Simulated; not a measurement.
# Sr on Ag(111): change of the work function

Aim: the work function of Ag(111) at several coverages of Sr (fcc site), and the dipole that each adsorbate carries.

Calculated with an electronic-structure code; plane-wave DFT, PBE, built-in PAW, in the first sound run; inputs show where later runs differ.

**1. Set-up**

The cell holds 4 atoms: 4 Ag. Cell: a = 2.892 Å, b = 2.892 Å, c = 25.084 Å, α = 90.0°, β = 90.0°, γ = 60.0°. Vacuum lies along c.

**2. The clean slab**

The bare slab comes first, as the zero from which every change is counted. The two lowest layers are held at bulk places and the upper ones relax. The dipole correction removes the false field that a one-sided slab makes across the periodic vacuum, so each face gets a flat vacuum level of its own.

input.yaml

```yaml
crystal:
  lattice:
    - [2.8920667351, 0.0, 0.0]
    - [1.4460333675, 2.504603262, 0.0]
    - [0.0, 0.0, 25.084087803]
  atoms:
    - { symbol: Ag, position: [0.0, 0.0, 0.3587931947] }
    - { symbol: Ag, position: [0.3333333333, 0.3333333333, 0.4529310649] }
    - { symbol: Ag, position: [0.6666666667, 0.6666666667, 0.5470689351] }
    - { symbol: Ag, position: [0.0, 0.0, 0.6412068053] }
kpoints:
  mp_grid: { grid: [12, 12, 1] }
hamiltonian:
  xc: pbe
scf:
  occupations: { method: fermi_dirac, width: 0.1 }
  convergence: { dr2_threshold: 1.0e-08 }
efield:
  axis: 3
  dipole_correction: true
  ramp_position: 0.97
  ramp_width: 0.06
relax:
  f_tol: 0.02
  max_steps: 60
  constraints: [{ sites: [0, 1] }]
output:
  write_potential: true
  write_density: true
  volumetric_format: npy
```

Started as:

```sh
$ dft run input.yaml --threads 4 --pin off --max-ram 12288MiB --backend cpu --events-out ev --progress --plain --runs-dir out
```

Numbers of over 12 decimals in the logs are rounded to 6 here.

What it wrote:

```text
Engine: dft, x86_64-unknown-linux-gnu
Pseudopotentials: kind: paw
Pseudopotential: Ag, paw, valence charge 19, recommended cutoff 420 eV (normal), Ag.paw
Functional definition: PBE
  parameter kappa = 0.804
  parameter beta = 0.066725
  exchange = pbe_x(kappa = kappa, mu = beta*pi^2/3)
  correlation = pbe_c(beta = beta)
Crystal: 4 atoms, lattice volume = 181.696 Å³
Basis set: ecut = 420 eV, 3551 PW (Γ), exchange–correlation on 40×40×360 points (8 copies of the dense FFT grid, shifted against one another)
Bands: 46, of which v1, the nominal top of the filled ones, is band 38 counted from 1 (37 counted from 0)
Symmetry: 6 space group operations
k-points: 19 of 144 (time reversal used)
Non-local potential: Ag, projectors of the file, l = 0: 3, l = 1: 2, l = 2: 2, l = 3: 1
PAW form: soft (Blöchl's): semilocal exchange-correlation on the pseudo side does not see the compensation charge
PAW one-centre angular grid: Ag, 590 points (default); XC on 64 Gauss nodes
Initial density: superposition of atomic densities (neutral atoms: chi_scale 0, normalization atom), corrected by the library's trained network
Initial wavefunctions: pseudopotential atomic-orbital guess
Functional: x = pbe(κ = 0.804, μ = 0.219515), c = pbe(β = 0.066725)
SCF iter   1: F=—  HF=-30361.536039 eV  |F-HF|=—  |Δ(HF+E_count)|=         —  Δρ=1.43e-3  dr2=2.13e-2  ethr=1.77e-3  p=0.000 e·Å  D=2.60e-13 V/Å  ΔV_dip=-0.00 eV  dr2_dipole=1.52e-9  V_vac-E_F(+/−)=4.39/4.39 eV  ⟨swp⟩=7.4  Hψ=3672  notcnv=0  defer=12
efield: sawtooth ramp at fractional position 0.9700 (set: `efield.ramp_position`, or a place that a band, a saddle search or an elastic batch's reference lends), width 0.0600; the density the first Hamiltonian is built on has a dipole p = 0.000 e·Å; the dipole correction subtracts the counter field D = 2.60e-13 V/Å, which shifts the + side's vacuum level by -0.00 eV against the − side's; the planar-averaged density in the ramp window peaks in size at 3.3e-6 e/Å³
preconditioner: auto → LDOS  [metal: Δε(μ)=0.132 eV  Ē_g=9.346 eV  σ=0.100 eV  W_gap=0.32  n_scr=18 (ndim 8)  ℏωp=18.3 eV  f_vac=0.583  D(μ)=0.82/eV (n_scr^D=6)  β→1.0]
SCF iter   2: F=—  HF=-30361.540487 eV  |F-HF|=—  |Δ(HF+E_count)|=   4.45e-3  Δρ=1.71e-3  dr2=1.09e-2  ethr=2.80e-5  p=-0.000 e·Å  D=-9.71e-6 V/Å  ΔV_dip=0.00 eV  dr2_dipole=2.65e-10  V_vac-E_F(+/−)=4.43/4.43 eV  ⟨swp⟩=2.2  Hψ=1740  notcnv=0  defer=25
SCF iter   3: F=—  HF=-30361.538903 eV  |F-HF|=—  |Δ(HF+E_count)|=   1.58e-3  Δρ=5.15e-4  dr2=3.95e-4  ethr=1.43e-5  p=-0.000 e·Å  D=-2.42e-6 V/Å  ΔV_dip=0.00 eV  dr2_dipole=6.35e-10  V_vac-E_F(+/−)=4.45/4.45 eV  ⟨swp⟩=2.0  Hψ=1312  notcnv=0  defer=25
SCF iter   4: F=—  HF=-30361.538836 eV  |F-HF|=—  |Δ(HF+E_count)|=   6.70e-5  Δρ=7.08e-5  dr2=1.22e-5  ethr=5.20e-7  p=-0.000 e·Å  D=-1.66e-6 V/Å  ΔV_dip=0.00 eV  dr2_dipole=2.22e-10  V_vac-E_F(+/−)=4.45/4.45 eV  ⟨swp⟩=3.2  Hψ=1672  notcnv=0  defer=25
SCF iter   5: F=—  HF=-30361.538841 eV  |F-HF|=—  |Δ(HF+E_count)|=   4.57e-6  Δρ=2.65e-5  dr2=1.77e-6  ethr=1.60e-8  p=-0.000 e·Å  D=-6.24e-8 V/Å  ΔV_dip=0.00 eV  dr2_dipole=2.13e-12  V_vac-E_F(+/−)=4.45/4.45 eV  ⟨swp⟩=2.6  Hψ=1527  notcnv=0  defer=25
SCF iter   6: F=—  HF=-30361.538866 eV  |F-HF|=—  |Δ(HF+E_count)|=   2.56e-5  Δρ=9.20e-6  dr2=1.40e-7  ethr=2.33e-9  p=0.000 e·Å  D=9.55e-8 V/Å  ΔV_dip=-0.00 eV  dr2_dipole=5.77e-13  V_vac-E_F(+/−)=4.46/4.46 eV  ⟨swp⟩=2.2  Hψ=1219  notcnv=0  defer=25
SCF iter   7: F=—  HF=-30361.538866 eV  |F-HF|=—  |Δ(HF+E_count)|=   3.58e-8  Δρ=3.14e-6  dr2=2.09e-8  ethr=1.84e-10  p=0.000 e·Å  D=3.04e-8 V/Å  ΔV_dip=-0.00 eV  dr2_dipole=6.05e-13  V_vac-E_F(+/−)=4.46/4.46 eV  ⟨swp⟩=2.4  Hψ=1593  notcnv=0  defer=25
SCF iter   8: F=-30361.538866 eV  HF=-30361.538866 eV  |F-HF|=2.71e-9  |Δ(HF+E_count)|=   5.29e-9  Δρ=6.78e-7  dr2=5.64e-10  ethr=1.32e-11  p=-0.000 e·Å  D=-6.97e-9 V/Å  ΔV_dip=0.00 eV  dr2_dipole=1.63e-14  V_vac-E_F(+/−)=4.46/4.46 eV  ⟨swp⟩=8.7  Hψ=5215  notcnv=0
SCF 1 converged in 8 iterations: F = -30361.538866 eV  dr2 = 5.64e-10
  greatest PAW one-centre occupation: 1.000 electrons in one spin orbital (limit 2), on the Ag atom at site 1 (counted from 0), in its partial waves of l = 0
relax step   1: F+E_penalty+E_count = -30361.53886649 eV  Δ(F+E_penalty+E_count) = +0.000e0 eV  max|allowed force component| = 1.394e-1 eV/Å  Δτ_max = 0.0000 Å  (8 SCF iters, accepted)
Initial density: handed on by an earlier stage of this run
Initial wavefunctions: those handed on with the density
iter 1 solved again at ethr=1.65e-5 eV; its pass at ethr=3.10e-3 eV (dr2=1.25e-2 eV) is discarded
SCF iter   1: F=—  HF=-30361.545711 eV  |F-HF|=—  |Δ(HF+E_count)|=         —  Δρ=2.56e-3  dr2=1.12e-2  ethr=1.65e-5  p=-0.000 e·Å  D=-2.73e-8 V/Å  ΔV_dip=0.00 eV  dr2_dipole=8.08e-5  V_vac-E_F(+/−)=4.45/4.45 eV  ⟨swp⟩=2.0  Hψ=3443  notcnv=0  defer=33
efield: sawtooth ramp at fractional position 0.9700 (set: `efield.ramp_position`, or a place that a band, a saddle search or an elastic batch's reference lends), width 0.0600; the density the first Hamiltonian is built on has a dipole p = -0.000 e·Å; the dipole correction subtracts the counter field D = -2.73e-8 V/Å, which shifts the + side's vacuum level by +0.00 eV against the − side's; the planar-averaged density in the ramp window peaks in size at 6.5e-7 e/Å³
preconditioner: auto → LDOS  [metal: Δε(μ)=0.209 eV  Ē_g=9.267 eV  σ=0.100 eV  W_gap=0.48  n_scr=18 (ndim 8)  ℏωp=18.3 eV  f_vac=0.579  D(μ)=0.92/eV (n_scr^D=6)  β→1.0]
SCF iter   2: F=—  HF=-30361.545729 eV  |F-HF|=—  |Δ(HF+E_count)|=   1.82e-5  Δρ=2.20e-3  dr2=1.62e-2  ethr=1.47e-5  p=0.001 e·Å  D=1.26e-3 V/Å  ΔV_dip=-0.03 eV  dr2_dipole=1.53e-3  V_vac-E_F(+/−)=4.40/4.43 eV  ⟨swp⟩=2.1  Hψ=1485  notcnv=0  defer=33
SCF iter   3: F=—  HF=-30361.542237 eV  |F-HF|=—  |Δ(HF+E_count)|=   3.49e-3  Δρ=4.16e-4  dr2=3.20e-4  ethr=1.47e-5  p=-0.002 e·Å  D=-1.87e-3 V/Å  ΔV_dip=0.05 eV  dr2_dipole=4.02e-5  V_vac-E_F(+/−)=4.49/4.44 eV  ⟨swp⟩=2.0  Hψ=1399  notcnv=0  defer=33
SCF iter   4: F=—  HF=-30361.542206 eV  |F-HF|=—  |Δ(HF+E_count)|=   3.17e-5  Δρ=2.30e-4  dr2=1.11e-4  ethr=4.21e-7  p=-0.001 e·Å  D=-1.01e-3 V/Å  ΔV_dip=0.03 eV  dr2_dipole=2.24e-7  V_vac-E_F(+/−)=4.47/4.44 eV  ⟨swp⟩=2.2  Hψ=1528  notcnv=0  defer=33
SCF iter   5: F=—  HF=-30361.542194 eV  |F-HF|=—  |Δ(HF+E_count)|=   1.19e-5  Δρ=3.25e-5  dr2=3.43e-6  ethr=1.46e-7  p=-0.001 e·Å  D=-1.14e-3 V/Å  ΔV_dip=0.03 eV  dr2_dipole=7.57e-7  V_vac-E_F(+/−)=4.47/4.44 eV  ⟨swp⟩=2.0  Hψ=1327  notcnv=0  defer=33
SCF iter   6: F=—  HF=-30361.542212 eV  |F-HF|=—  |Δ(HF+E_count)|=   1.83e-5  Δρ=1.26e-5  dr2=3.00e-7  ethr=4.51e-9  p=-0.001 e·Å  D=-1.17e-3 V/Å  ΔV_dip=0.03 eV  dr2_dipole=8.74e-9  V_vac-E_F(+/−)=4.47/4.44 eV  ⟨swp⟩=2.0  Hψ=1297  notcnv=0  defer=33
SCF iter   7: F=—  HF=-30361.542212 eV  |F-HF|=—  |Δ(HF+E_count)|=   9.44e-8  Δρ=3.85e-6  dr2=3.51e-8  ethr=3.94e-10  p=-0.001 e·Å  D=-1.17e-3 V/Å  ΔV_dip=0.03 eV  dr2_dipole=2.80e-12  V_vac-E_F(+/−)=4.47/4.44 eV  ⟨swp⟩=2.0  Hψ=1501  notcnv=0  defer=33
SCF iter   8: F=-30361.542212 eV  HF=-30361.542212 eV  |F-HF|=2.99e-9  |Δ(HF+E_count)|=   2.52e-8  Δρ=8.95e-7  dr2=1.21e-9  ethr=1.32e-11  p=-0.001 e·Å  D=-1.16e-3 V/Å  ΔV_dip=0.03 eV  dr2_dipole=2.58e-11  V_vac-E_F(+/−)=4.47/4.44 eV  ⟨swp⟩=9.0  Hψ=5307  notcnv=0
SCF 2 converged in 8 iterations: F = -30361.542212 eV  dr2 = 1.21e-9
relax step   2: F+E_penalty+E_count = -30361.54221217 eV  Δ(F+E_penalty+E_count) = -3.346e-3 eV  max|allowed force component| = 5.879e-2 eV/Å  Δτ_max = 0.1208 Å  (8 SCF iters, accepted)
SCF iter   1: F=—  HF=-30361.543996 eV  |F-HF|=—  |Δ(HF+E_count)|=         —  Δρ=9.71e-4  dr2=1.77e-3  ethr=2.01e-5  p=-0.001 e·Å  D=-1.16e-3 V/Å  ΔV_dip=0.03 eV  dr2_dipole=5.25e-5  V_vac-E_F(+/−)=4.48/4.45 eV  ⟨swp⟩=3.8  Hψ=2048  notcnv=0  defer=33
efield: sawtooth ramp at fractional position 0.9700 (set: `efield.ramp_position`, or a place that a band, a saddle search or an elastic batch's reference lends), width 0.0600; the density the first Hamiltonian is built on has a dipole p = -0.001 e·Å; the dipole correction subtracts the counter field D = -1.16e-3 V/Å, which shifts the + side's vacuum level by +0.03 eV against the − side's; the planar-averaged density in the ramp window peaks in size at 7.8e-7 e/Å³
preconditioner: auto → LDOS  [metal: Δε(μ)=0.206 eV  Ē_g=9.288 eV  σ=0.100 eV  W_gap=0.47  n_scr=18 (ndim 8)  ℏωp=18.3 eV  f_vac=0.581  D(μ)=0.89/eV (n_scr^D=6)  β→1.0]
SCF iter   2: F=—  HF=-30361.544014 eV  |F-HF|=—  |Δ(HF+E_count)|=   1.81e-5  Δρ=9.28e-4  dr2=2.53e-3  ethr=2.33e-6  p=-0.002 e·Å  D=-1.70e-3 V/Å  ΔV_dip=0.04 eV  dr2_dipole=3.84e-5  V_vac-E_F(+/−)=4.50/4.46 eV  ⟨swp⟩=2.7  Hψ=1897  notcnv=0  defer=33
SCF iter   3: F=—  HF=-30361.543440 eV  |F-HF|=—  |Δ(HF+E_count)|=   5.74e-4  Δρ=1.90e-4  dr2=6.10e-5  ethr=2.33e-6  p=-0.001 e·Å  D=-6.14e-4 V/Å  ΔV_dip=0.02 eV  dr2_dipole=4.87e-6  V_vac-E_F(+/−)=4.47/4.45 eV  ⟨swp⟩=2.0  Hψ=1396  notcnv=0  defer=33
SCF iter   4: F=—  HF=-30361.543423 eV  |F-HF|=—  |Δ(HF+E_count)|=   1.78e-5  Δρ=8.92e-5  dr2=1.40e-5  ethr=8.03e-8  p=-0.001 e·Å  D=-8.67e-4 V/Å  ΔV_dip=0.02 eV  dr2_dipole=8.59e-9  V_vac-E_F(+/−)=4.47/4.45 eV  ⟨swp⟩=2.5  Hψ=1546  notcnv=0  defer=33
SCF iter   5: F=—  HF=-30361.543428 eV  |F-HF|=—  |Δ(HF+E_count)|=   5.44e-6  Δρ=1.46e-5  dr2=9.75e-7  ethr=1.84e-8  p=-0.001 e·Å  D=-8.27e-4 V/Å  ΔV_dip=0.02 eV  dr2_dipole=2.55e-7  V_vac-E_F(+/−)=4.47/4.45 eV  ⟨swp⟩=2.0  Hψ=1332  notcnv=0  defer=33
SCF iter   6: F=—  HF=-30361.543462 eV  |F-HF|=—  |Δ(HF+E_count)|=   3.41e-5  Δρ=4.76e-6  dr2=6.34e-8  ethr=1.28e-9  p=-0.001 e·Å  D=-8.00e-4 V/Å  ΔV_dip=0.02 eV  dr2_dipole=9.80e-9  V_vac-E_F(+/−)=4.47/4.45 eV  ⟨swp⟩=2.0  Hψ=1200  notcnv=0  defer=33
SCF iter   7: F=—  HF=-30361.543462 eV  |F-HF|=—  |Δ(HF+E_count)|=   2.80e-8  Δρ=1.89e-6  dr2=1.05e-8  ethr=1.32e-11  p=-0.001 e·Å  D=-7.97e-4 V/Å  ΔV_dip=0.02 eV  dr2_dipole=1.63e-11  V_vac-E_F(+/−)=4.47/4.45 eV  ⟨swp⟩=9.1  Hψ=5612  notcnv=0
SCF iter   8: F=-30361.543462 eV  HF=-30361.543462 eV  |F-HF|=9.75e-10  |Δ(HF+E_count)|=   4.10e-9  Δρ=4.65e-7  dr2=2.72e-10  ethr=1.32e-11  p=-0.001 e·Å  D=-7.96e-4 V/Å  ΔV_dip=0.02 eV  dr2_dipole=9.85e-14  V_vac-E_F(+/−)=4.47/4.45 eV  ⟨swp⟩=8.2  Hψ=5047  notcnv=0
SCF 3 converged in 8 iterations: F = -30361.543462 eV  dr2 = 2.72e-10
relax step   3: F+E_penalty+E_count = -30361.54346218 eV  Δ(F+E_penalty+E_count) = -1.250e-3 eV  max|allowed force component| = 3.526e-3 eV/Å  Δτ_max = 0.0437 Å  (8 SCF iters, accepted)
NSCF: frozen V_eff on 19 k-points
the band table was solved once a step of the walk had ended and its energy, with any forces and stress, was formed, with the checks that follow a solve (4634 applications of the Hamiltonian). They found nothing against the state; the energy, forces and stress were not computed again (output.eigenvalues in the input reference)
SCF converged after 8 iterations
Free energy (F): -30361.543462 eV
Harris-Foulkes:  -30361.543462 eV  (|F-HF|=9.75e-10)
Internal energy: -30361.511446 eV  (E = F + TS)
E sigma→0 (E₀):  -30361.527454 eV
Entropy (-TS):   -0.032016 eV (-8.004 meV/atom)
Fermi energy:    3.774940 eV
Dipole field:    D = -0.000797 V/Å  (p = -0.000800 e·Å, saw-weighted, corrected)
Work function:   Φ+ = 4.4694 eV   Φ− = 4.4494 eV
Levels:          The Fermi level and band energies are counted from a zero that moves with the ramp; work functions are not
--- Per-component energies (eV) ---
  E_band       = -1960.547775
  E_kinetic    = 2109.099075
  E_local      = -128020.276693  (includes V_loc(G=0)·N_el)
  E_nonlocal   = 320.756909
  E_hartree    = 63107.808708
  E_xc         = -738.272181
  E_vxc        = -937.843934  (∫ρ·V_xc dr)
  E_paw        = -15609.056264  (= ΣΔE_a)
  E_vpaw       = -1647.903650  (= ΣTr[D̂ρ^β])
  E_aug_tail   = 0.001306  (compensation charges beyond the density's cutoff)
  E_efield     = 0.000000  (sawtooth field / dipole correction)
  E_vefield    = 0.001582  (∫n·V_field dr)
  E_ewald      = 48468.427694
  E_smearing   = -0.032016  (= −TS)
  E_closure    = -0.000000  (closes the sum)
  Σ components = -30361.543462   (vs F -30361.543462, Δ=0.00e0)
--- Forces (eV/Å), atoms counted from 1 ---
  atom   1  Ag    -0.00000000     0.00000000    -0.13252267
  atom   2  Ag     0.00000000    -0.00000000     0.12981904
  atom   3  Ag    -0.00000000    -0.00000000     0.00352622
  atom   4  Ag    -0.00000000     0.00000000    -0.00082127
  max |Σ_I F_I| component: 1.31e-6 eV/Å
--- Band table (eV; the first three rows and the last of 19) ---
  k-point 0: bands = [... 34 lower, 0.3804, 0.4880, 0.4880, 0.7234, 0.7234, 2.7357, 3.9494, 7.7601, ... 4 higher]
  k-point 1: bands = [... 34 lower, 0.3192, 0.4035, 0.4876, 0.7293, 1.0045, 3.0032, 4.3438, 7.8970, ... 4 higher]
  k-point 2: bands = [... 34 lower, 0.1786, 0.4121, 0.4831, 0.7430, 1.5725, 3.6517, 5.3129, 8.3086, ... 4 higher]
  k-point 18: bands = [... 34 lower, 0.6631, 0.6714, 7.1502, 7.3285, 7.3357, 8.0731, 8.0825, 8.4313, ... 4 higher]
--- Relaxed structure (3 steps of the walk, 3 accepted, 0 SCFs on fresh bases) ---
  F+E_penalty+E_count = -30361.54346218 eV   max|allowed force component| = 3.526e-3 eV/Å
  atoms:
    - { symbol: Ag, position: [0.0, 0.0, 0.3587931947] }
    - { symbol: Ag, position: [0.333333, 0.333333, 0.452931] }
    - { symbol: Ag, position: [0.666667, 0.666667, 0.548158] }
    - { symbol: Ag, position: [2.5445411667508047e-18, -1.1400014543183414e-18, 0.644283] }
```

Run time: 19 s. Hardware: 4 threads of Intel Xeon Platinum 8259CL at 2.50GHz (Skylake/Cascade Lake), shared host; peak memory 0.57 GiB.

Relaxation path:

```csv
step,energy less that of the first step (eV),largest force component (eV/Å)
1,0.0000,0.1394
2,-0.0033,0.0588
3,-0.0046,0.0035
```

The run keeps the 6 symmetry operations that it works with, so distortions that break them were not tested.

The atoms that moved most (Å):

| atom | dx | dy | dz | length |
| --- | --- | --- | --- | --- |
| Ag4 | 0.000 | 0.000 | 0.077 | 0.077 |
| Ag3 | 0.000 | 0.000 | 0.027 | 0.027 |

This step gave:

| Quantity | Value |
| --- | --- |
| energy at zero smearing | -30361.5275 eV |
| work function, upper face | 4.469 eV |
| dipole along the normal | -8.00e-4 e·Å |

Running mean over 2.361 Å of the planar mean; the ramp of the sawtooth is left out. The electron's electrostatic potential energy less the Fermi level by z:

```csv
z (Å),electron's electrostatic potential energy less the Fermi level (eV)
3.5,4.45
4.0,4.45
4.5,4.45
5.0,4.44
5.5,4.43
6.0,4.38
6.5,4.19
7.0,3.48
7.5,1.20
8.0,-2.25
8.5,-4.95
9.0,-5.85
9.5,-6.00
10.0,-6.03
10.5,-6.04
11.0,-6.05
11.5,-6.03
12.0,-5.92
12.5,-5.85
13.0,-5.89
13.5,-5.99
14.0,-5.97
14.5,-5.78
15.0,-5.68
15.5,-5.78
16.0,-5.86
16.5,-5.38
17.0,-3.28
17.5,0.148
18.0,2.97
18.5,4.08
19.0,4.36
19.5,4.44
20.0,4.46
20.5,4.47
21.0,4.47
21.5,4.47
22.0,4.47
```

The relaxation took 3 steps and lowered the energy by 0.0046 eV; the largest force on the free atoms ends at 0.0035 eV/Å.

The work function of the upper face is 4.47 eV.

(Part 1 of 4 ends here.)

[Logs are printed without paths, hosts, clocks, repeated set-up lines and the standing remarks that a program may print on its own settings, such as how far it seeks lower states.]

[Hosts, paths, dates, database ids (printed as entryN), source tags and the programs' standing remarks are cut or masked in the printed files.]

[Maps of the electrostatic potential energy from the program leave out the sawtooth potential of an applied field or a dipole correction, so their vacuum need not be flat; planar profiles and work functions include it.]
